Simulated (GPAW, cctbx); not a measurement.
## What do these deviations say about the bonding?

(CdSe)3(CdTe)3, P-4m2 (no. 115), a = 4.5245 Å, b = 4.5245 Å, c = 19.1444 Å, α = 90.00°, β = 90.00°, γ = 90.00°.

| atom | mult. | x | y | z |
| --- | --- | --- | --- | --- |
| Te1 | 2 | 1/2 | 1/2 | 0.3209 |
| Te2 | 1 | 0 | 0 | 1/2 |
| Cd1 | 2 | 1/2 | 0 | 0.7684 |
| Cd2 | 2 | 0 | 1/2 | 0.9229 |
| Cd3 | 2 | 1/2 | 0 | 0.4101 |
| Se1 | 2 | 0 | 0 | 0.8457 |
| Se2 | 1 | 1/2 | 1/2 | 0 |

The cell is a (CdSe)3(CdTe)3 superlattice along [001] of the zinc-blende type, started at the mean lattice constant and relaxed freely, with no substrate.

Absolute values of the static structure factors of the conventional cell from DFT (PBE, GPAW) against free spherical atoms, in electrons:

| hkl | d (Å) | free atoms | crystal |
| --- | --- | --- | --- |
| 001 | 19.144 | 9.36 | 9.36 |
| 002 | 9.572 | 1.89 | 1.89 |
| 003 | 6.381 | 6.96 | 6.99 |
| 004 | 4.786 | 3.89 | 3.93 |
| 100 | 4.524 | 16.52 | 16.46 |
| 101 | 4.403 | 2.57 | 2.56 |
| 102 | 4.091 | 59.55 | 59.51 |
| 005 | 3.829 | 17.06 | 17.38 |
| 103 | 3.691 | 335.37 | 335.63 |
| 104 | 3.288 | 51.47 | 51.37 |

**Question.** Which way does charge move, and which reflections show it best?

Project each element's phase sum on the total phase. |F| rises if density moves to atoms that scatter in phase and falls if it moves to atoms that scatter against it; the rule is for low angles, since changes of shape take over beyond. Where all elements are in phase the terms compete, and the compactness of the donor's and the acceptor's density matters too.

| hkl | Te in phase | Cd in phase | Se in phase | change (e) | (%) |
| --- | --- | --- | --- | --- | --- |
| 001 | +1.9 | -0.3 | -2.1 | 0.00 | 0.0 |
| 002 | +0.3 | 0.0 | -0.3 | 0.00 | -0.1 |
| 003 | +0.9 | -0.2 | -0.9 | +0.03 | +0.4 |
| 004 | +0.6 | -0.2 | -0.5 | +0.04 | +1.1 |
| 100 | +1.0 | 0.0 | -1.0 | -0.06 | -0.4 |
| 101 | +0.1 | 0.0 | -0.1 | -0.01 | -0.3 |
| 102 | +2.0 | +0.3 | -1.5 | -0.04 | -0.1 |
| 005 | +2.6 | -1.5 | -1.3 | +0.32 | +1.9 |

Low-angle reflections that set elements apart and change by more than 0.05 e: 100 and 005 (001, 002, 003, 004, 101 and 102 hardly move and tell little). The signs fit a gain of density on Te and Se and a loss on Cd. The best witness is 005, +1.9 %, where Se enters with -1.3. The real-space density agrees: Voronoi charges Te -0.23, Cd +0.27, Se -0.32 e. The shortest bond, Cd–Se, has Δρ = +0.06 e/Å³ at its midpoint.

Wall times of the underlying runs (Cd2TeSe), on shared hosts:

| program | run | level | atoms | k-mesh | cutoff | hardware | wall time |
| --- | --- | --- | --- | --- | --- | --- | --- |
| GPAW | relaxation | PBE | 12 | 5×5×2 | 570 eV | 4 MPI ranks of Arm Neoverse V2 | 12 min |
| GPAW | SCF and density | PBE | 12 | 6×6×2 | 450 eV | 4 MPI ranks of Arm Neoverse V2 | 67 s |
| cctbx | structure factors | – | – | – | – | 1 thread of Arm Neoverse V2 | 0.26 s |

Each time is that of one step. Some steps read the files of earlier runs, which need not all be listed here.
